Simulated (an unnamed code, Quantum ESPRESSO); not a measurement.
# Gate doping of 2H-WOS, 2 layers, AB stacking, part 8 of 9

Aim: where the induced charge goes and how the bands change when 2H-WOS, 2 layers, AB stacking is doped by a gate.

Quantum ESPRESSO 7.5; plane-wave DFT, PBEsol, GBRV ultrasoft pseudopotentials; geometry by the unnamed code with PAW datasets.

So far. Step 21 (Projected density of states): The atomic orbitals miss 0.5 % of the occupied states; for empty states the projections can miss much more. Step 21 (Projected density of states): On so few k points the sharp peaks and dips of the DOS are largely sampling.

**22. Self-consistent run, with degauss = 0.005**

A sensitivity test on the input.

The input, g1.w0.in:

```
&control
  prefix = 'g1.w0'
  outdir = './out'
  pseudo_dir = './pseudo'
  calculation = 'scf'
  tprnfor = .true.
  tefield = .true.
  dipfield = .true.
  gate = .true.
/
&system
  ibrav = 0
  nat = 6
  ntyp = 3
  ecutwfc = 40
  ecutrho = 200
  occupations = 'smearing'
  smearing = 'fd'
  degauss = 0.005
  edir = 3
  emaxpos = 0.173041
  eopreg = 0.01
  eamp = 0.0
  zgate = 0.185041
  block = .true.
  block_1 = 0.121234
  block_2 = 0.248848
  block_height = 2.0
  tot_charge = -0.0323
  nbnd = 32
/
&electrons
  conv_thr = 1e-07
  mixing_beta = 0.4
  electron_maxstep = 120
  mixing_mode = 'local-TF'
/
ATOMIC_SPECIES
  S   32.0600  s_pbesol_v1.4.uspp.F.UPF
  W   183.8400  w_pbesol_v1.2.uspp.F.UPF
  O   15.9990  o_pbesol_v1.2.uspp.F.UPF
CELL_PARAMETERS angstrom
  2.98865459685019 0.00000000000000 -0.00000000000000
  -1.49432729842510 2.58825080400941 0.00000000000000
  -0.00000000000000 0.00000000000000 31.34440771600000
ATOMIC_POSITIONS crystal
  S   0.333333333333 0.666666666667 0.366239957312
  W   -0.000000000000 -0.000000000000 0.418428826952
  O   0.333333333333 0.666666666667 0.455704283434
  S   0.666666666667 0.333333333333 0.545751728520
  W   0.333333333333 0.666666666667 0.597887905060
  O   0.666666666667 0.333333333333 0.635197217023
K_POINTS automatic
  12 12 1 0 0 0
```

Started as:

```sh
OMP_NUM_THREADS=1 mpirun -n 4 pw.x -nk 4 -in g1.w0.in > g1.w0.out
```

What it wrote:

```text
[banner, memory and clock lines left out]
Program PWSCF v.7.5 starts
[citation notice left out]

[...]
Message from routine setup:
[...]
bravais-lattice index     =            0
     lattice parameter (alat)  =       5.6477  a.u.
     unit-cell volume          =    1636.2089 (a.u.)^3
     number of atoms/cell      =            6
     number of atomic types    =            3
     number of electrons       =        52.03
     number of Kohn-Sham states=           32
     kinetic-energy cutoff     =      40.0000  Ry
     charge density cutoff     =     200.0000  Ry
     scf convergence threshold =      1.0E-07
     mixing beta               =       0.4000
     number of iterations used =            8  local-TF  mixing
     Exchange-correlation= SLA  PW   PSX  PSC
                           (   1   4  10   8   0   0   0)

[...]
PseudoPot. # 1 for S  read from file:
     ./pseudo/s_pbesol_v1.4.uspp.F.UPF
     Pseudo is Ultrasoft + core correction, Zval =  6.0
     Generated by new atomic code, or converted to UPF format
     Using radial grid of  907 points,  6 beta functions with:
                l(1) =   0
                l(2) =   0
                l(3) =   1
                l(4) =   1
                l(5) =   2
                l(6) =   2
     Q(r) pseudized with  8 coefficients,  rinner =    1.300   1.300   1.300
                                                       1.300   1.300

     PseudoPot. # 2 for W  read from file:
     ./pseudo/w_pbesol_v1.2.uspp.F.UPF
     Pseudo is Ultrasoft + core correction, Zval = 14.0
     Generated by new atomic code, or converted to UPF format
     Using radial grid of  923 points,  8 beta functions with:
                l(1) =   0
                l(2) =   0
                l(3) =   0
                l(4) =   1
                l(5) =   1
                l(6) =   2
                l(7) =   2
                l(8) =   3
     Q(r) pseudized with  6 coefficients,  rinner =    1.350   1.350   1.350
                                                       1.350   1.350   1.350
                                                       1.350

     PseudoPot. # 3 for O  read from file:
     ./pseudo/o_pbesol_v1.2.uspp.F.UPF
     Pseudo is Ultrasoft + core correction, Zval =  6.0
     Generated by new atomic code, or converted to UPF format
     Using radial grid of  737 points,  5 beta functions with:
                l(1) =   0
                l(2) =   0
                l(3) =   1
                l(4) =   1
                l(5) =   2
     Q(r) pseudized with  8 coefficients,  rinner =    0.900   0.900   0.900
                                                       0.900   0.900

     atomic species   valence    mass     pseudopotential
     S                 6.00    32.06000     S ( 1.00)
     W                14.00   183.84000     W ( 1.00)
     O                 6.00    15.99900     O ( 1.00)

      6 Sym. Ops. (no inversion) found

                                    s                        frac. trans.

      isym =  1     identity

 cryst.   s( 1) = (     1          0          0      )
                  (     0          1          0      )
                  (     0          0          1      )

 cart.    s( 1) = (  1.0000000 -0.0000000  0.0000000 )
                  (  0.0000000  1.0000000  0.0000000 )
                  (  0.0000000  0.0000000  1.0000000 )

      isym =  2     120 deg rotation - cryst. axis [0,0,1]

 cryst.   s( 2) = (     0          1          0      )
                  (    -1         -1          0      )
                  (     0          0          1      )

 cart.    s( 2) = ( -0.5000000 -0.8660254  0.0000000 )
                  (  0.8660254 -0.5000000  0.0000000 )
                  (  0.0000000  0.0000000  1.0000000 )

      isym =  3     120 deg rotation - cryst. axis [0,0,-1]

 cryst.   s( 3) = (    -1         -1          0      )
                  (     1          0          0      )
                  (     0          0          1      )

 cart.    s( 3) = ( -0.5000000  0.8660254  0.0000000 )
                  ( -0.8660254 -0.5000000  0.0000000 )
                  (  0.0000000  0.0000000  1.0000000 )

      isym =  4     inv. 180 deg rotation - cart. axis [1,0,0]

 cryst.   s( 4) = (    -1          0          0      )
                  (     1          1          0      )
                  (     0          0          1      )

 cart.    s( 4) = ( -1.0000000 -0.0000000  0.0000000 )
                  (  0.0000000  1.0000000  0.0000000 )
                  (  0.0000000  0.0000000  1.0000000 )

      isym =  5     inv. 180 deg rotation - cryst. axis [0,1,0]

 cryst.   s( 5) = (     1          1          0      )
                  (     0         -1          0      )
                  (     0          0          1      )

 cart.    s( 5) = (  0.5000000  0.8660254  0.0000000 )
                  (  0.8660254 -0.5000000  0.0000000 )
                  (  0.0000000  0.0000000  1.0000000 )

      isym =  6     inv. 180 deg rotation - cryst. axis [1,1,0]

 cryst.   s( 6) = (     0         -1          0      )
                  (    -1          0          0      )
                  (     0          0          1      )

 cart.    s( 6) = (  0.5000000 -0.8660254  0.0000000 )
                  ( -0.8660254 -0.5000000  0.0000000 )
                  (  0.0000000  0.0000000  1.0000000 )

[...]
number of k points=    19  Fermi-Dirac smearing, width (Ry)=  0.0050
[...]
Dense  grid:    78165 G-vectors     FFT dimensions: (  25,  25, 270)

     Smooth grid:    55883 G-vectors     FFT dimensions: (  24,  24, 240)

[...]
total energy              =    -438.40303027 Ry
     estimated scf accuracy    <       0.00000019 Ry

     iteration # 21     ecut=    40.00 Ry     beta= 0.40
[...]
[...]
------------------
[...]
negative rho (up, down):  1.341E-01 0.000E+00

[...]
Dipole               -0.5328 Ry au,         -1.3542 Debye
[...]
total energy              =    -438.40303023 Ry
     estimated scf accuracy    <       0.00000018 Ry

     iteration # 22     ecut=    40.00 Ry     beta= 0.40
[...]
[...]
------------------
[...]
negative rho (up, down):  1.340E-01 0.000E+00

[...]
Dipole               -0.5322 Ry au,         -1.3527 Debye
[...]
End of self-consistent calculation

          k = 0.0000 0.0000 0.0000 (  6995 PWs)   bands (ev):

   -75.0916 -73.6550 -39.4094 -39.0306 -39.0306 -37.9712 -37.5902 -37.5902
   -19.7265 -18.2267 -15.4323 -13.9301  -7.8379  -6.2755  -5.4774  -5.4774
    -3.9959  -3.9959  -3.9852  -2.4516  -2.4516  -2.2378  -0.9868  -0.9868
    -0.2150   1.2447   2.0954   2.0954   2.6527   2.6527   3.5607   3.5609

     occupation numbers
     1.0000   1.0000   1.0000   1.0000   1.0000   1.0000   1.0000   1.0000
     1.0000   1.0000   1.0000   1.0000   1.0000   1.0000   1.0000   1.0000
     1.0000   1.0000   1.0000   1.0000   1.0000   1.0000   1.0000   1.0000
     1.0000   0.7774   0.0000   0.0000   0.0000   0.0000   0.0000   0.0000

          k = 0.0000 0.0962 0.0000 (  7012 PWs)   bands (ev):

   -75.0889 -73.6522 -39.4009 -39.0764 -39.0407 -37.9627 -37.6359 -37.6002
   -19.6713 -18.1716 -15.3535 -13.8522  -7.6950  -6.1510  -5.6733  -5.4115
    -4.2092  -3.9352  -3.9288  -2.7238  -2.5632  -2.2339  -1.2406  -1.0983
    -0.3545   1.0748   2.0132   2.1033   2.4445   2.7983   3.4573   3.5746

     occupation numbers
     1.0000   1.0000   1.0000   1.0000   1.0000   1.0000   1.0000   1.0000
     1.0000   1.0000   1.0000   1.0000   1.0000   1.0000   1.0000   1.0000
     1.0000   1.0000   1.0000   1.0000   1.0000   1.0000   1.0000   1.0000
     1.0000   0.9770   0.0000   0.0000   0.0000   0.0000   0.0000   0.0000

[...]
the Fermi energy is     1.3297 ev

!    total energy              =    -438.40303019 Ry
     estimated scf accuracy    <       0.00000010 Ry
     smearing contrib. (-TS)   =      -0.00073803 Ry
     internal energy E=F+TS    =    -438.40229216 Ry

     The total energy is F=E-TS. E is the sum of the following terms:
     one-electron contribution =   -5572.91970288 Ry
     hartree contribution      =    2790.35636250 Ry
     xc contribution           =    -113.20839831 Ry
     ewald contribution        =    2466.79871117 Ry
     electric field correction =       0.00217522 Ry
     gate field correction     =      -9.43143987 Ry

     convergence has been achieved in  22 iterations

     negative rho (up, down):  1.340E-01 0.000E+00

     Forces acting on atoms (cartesian axes, Ry/au):

     atom    1 type  1   force =     0.00000000    0.00000000    0.00845766
     atom    2 type  2   force =     0.00000000    0.00000000   -0.00198221
     atom    3 type  3   force =     0.00000000    0.00000000   -0.00957205
     atom    4 type  1   force =     0.00000000    0.00000000    0.01111050
     atom    5 type  2   force =     0.00000000    0.00000000    0.00229685
     atom    6 type  3   force =     0.00000000    0.00000000   -0.01031075
     The non-local contrib.  to forces
     atom    1 type  1   force =     0.00000000    0.00000000    0.21897409
     atom    2 type  2   force =     0.00000000   -0.00000000   -0.03063098
     atom    3 type  3   force =     0.00000000    0.00000000   -1.31334306
     atom    4 type  1   force =     0.00000000    0.00000000    0.23749924
     atom    5 type  2   force =     0.00000000    0.00000000   -0.02636156
     atom    6 type  3   force =     0.00000000   -0.00000000   -1.32784187
     The ionic contribution  to forces
     atom    1 type  1   force =     0.00000000   -0.00000000  -84.38364753
     atom    2 type  2   force =    -0.00000000    0.00000000 -104.88389200
     atom    3 type  3   force =     0.00000000   -0.00000000   -7.81293422
     atom    4 type  1   force =    -0.00000000    0.00000000    6.54104893
     atom    5 type  2   force =     0.00000000   -0.00000000  107.40543721
     atom    6 type  3   force =    -0.00000000    0.00000000   83.13398761
     The local contribution  to forces
     atom    1 type  1   force =     0.00000000   -0.00000000   84.07389109
     atom    2 type  2   force =    -0.00000000    0.00000000  104.68364044
     atom    3 type  3   force =     0.00000000   -0.00000000    9.02021047
     atom    4 type  1   force =    -0.00000000    0.00000000   -6.83428927
     atom    5 type  2   force =     0.00000000   -0.00000000 -107.53391213
     atom    6 type  3   force =    -0.00000000    0.00000000  -81.88169663
     The core correction contribution to forces
     atom    1 type  1   force =    -0.00000000    0.00000000   -0.00600706
     atom    2 type  2   force =     0.00000000   -0.00000000    0.00540429
     atom    3 type  3   force =     0.00000000   -0.00000000    0.00697800
     atom    4 type  1   force =     0.00000000   -0.00000000   -0.00682006
     atom    5 type  2   force =    -0.00000000    0.00000000    0.00615240
     atom    6 type  3   force =    -0.00000000    0.00000000    0.00704722
     The Hubbard contrib.    to forces
     atom    1 type  1   force =     0.00000000    0.00000000    0.00000000
     atom    2 type  2   force =     0.00000000    0.00000000    0.00000000
     atom    3 type  3   force =     0.00000000    0.00000000    0.00000000
     atom    4 type  1   force =     0.00000000    0.00000000    0.00000000
     atom    5 type  2   force =     0.00000000    0.00000000    0.00000000
     atom    6 type  3   force =     0.00000000    0.00000000    0.00000000
     The SCF correction term to forces
     atom    1 type  1   force =     0.00000000    0.00000000   -0.00005874
     atom    2 type  2   force =    -0.00000000   -0.00000000   -0.00068504
     atom    3 type  3   force =    -0.00000000    0.00000000   -0.00001425
     atom    4 type  1   force =     0.00000000    0.00000000    0.00001826
     atom    5 type  2   force =     0.00000000   -0.00000000    0.00063379
     atom    6 type  3   force =     0.00000000    0.00000000    0.00031099

     Gate contribution to forces:
     atom    1 type  1   force =     0.00000000    0.00000000    0.05621258
     atom    2 type  2   force =     0.00000000    0.00000000    0.10969089
     atom    3 type  3   force =     0.00000000    0.00000000    0.04043779
     atom    4 type  1   force =     0.00000000    0.00000000    0.02456018
     atom    5 type  2   force =     0.00000000    0.00000000    0.03585696
     atom    6 type  3   force =     0.00000000    0.00000000    0.00878870

     Total force =     0.020053     Total SCF correction =     0.000986

[...]
```

The Fermi energy comes to 1.330 eV against 1.332 eV, on pw.x's own zeros, which move with the slab's dipole; no bands were compared.

(Part 8 of 9 ends here.)

[Logs are printed without paths, hosts, clocks, repeated set-up lines and the standing remarks that a program may print on its own settings, such as how far it seeks lower states.]

[Hosts, paths, dates, database ids (printed as entryN), source tags and the programs' standing remarks are cut or masked in the printed files.]

[Maps of the electrostatic potential energy from the unnamed code leave out the sawtooth potential of an applied field or a dipole correction, so their vacuum need not be flat; planar profiles and work functions include it.]
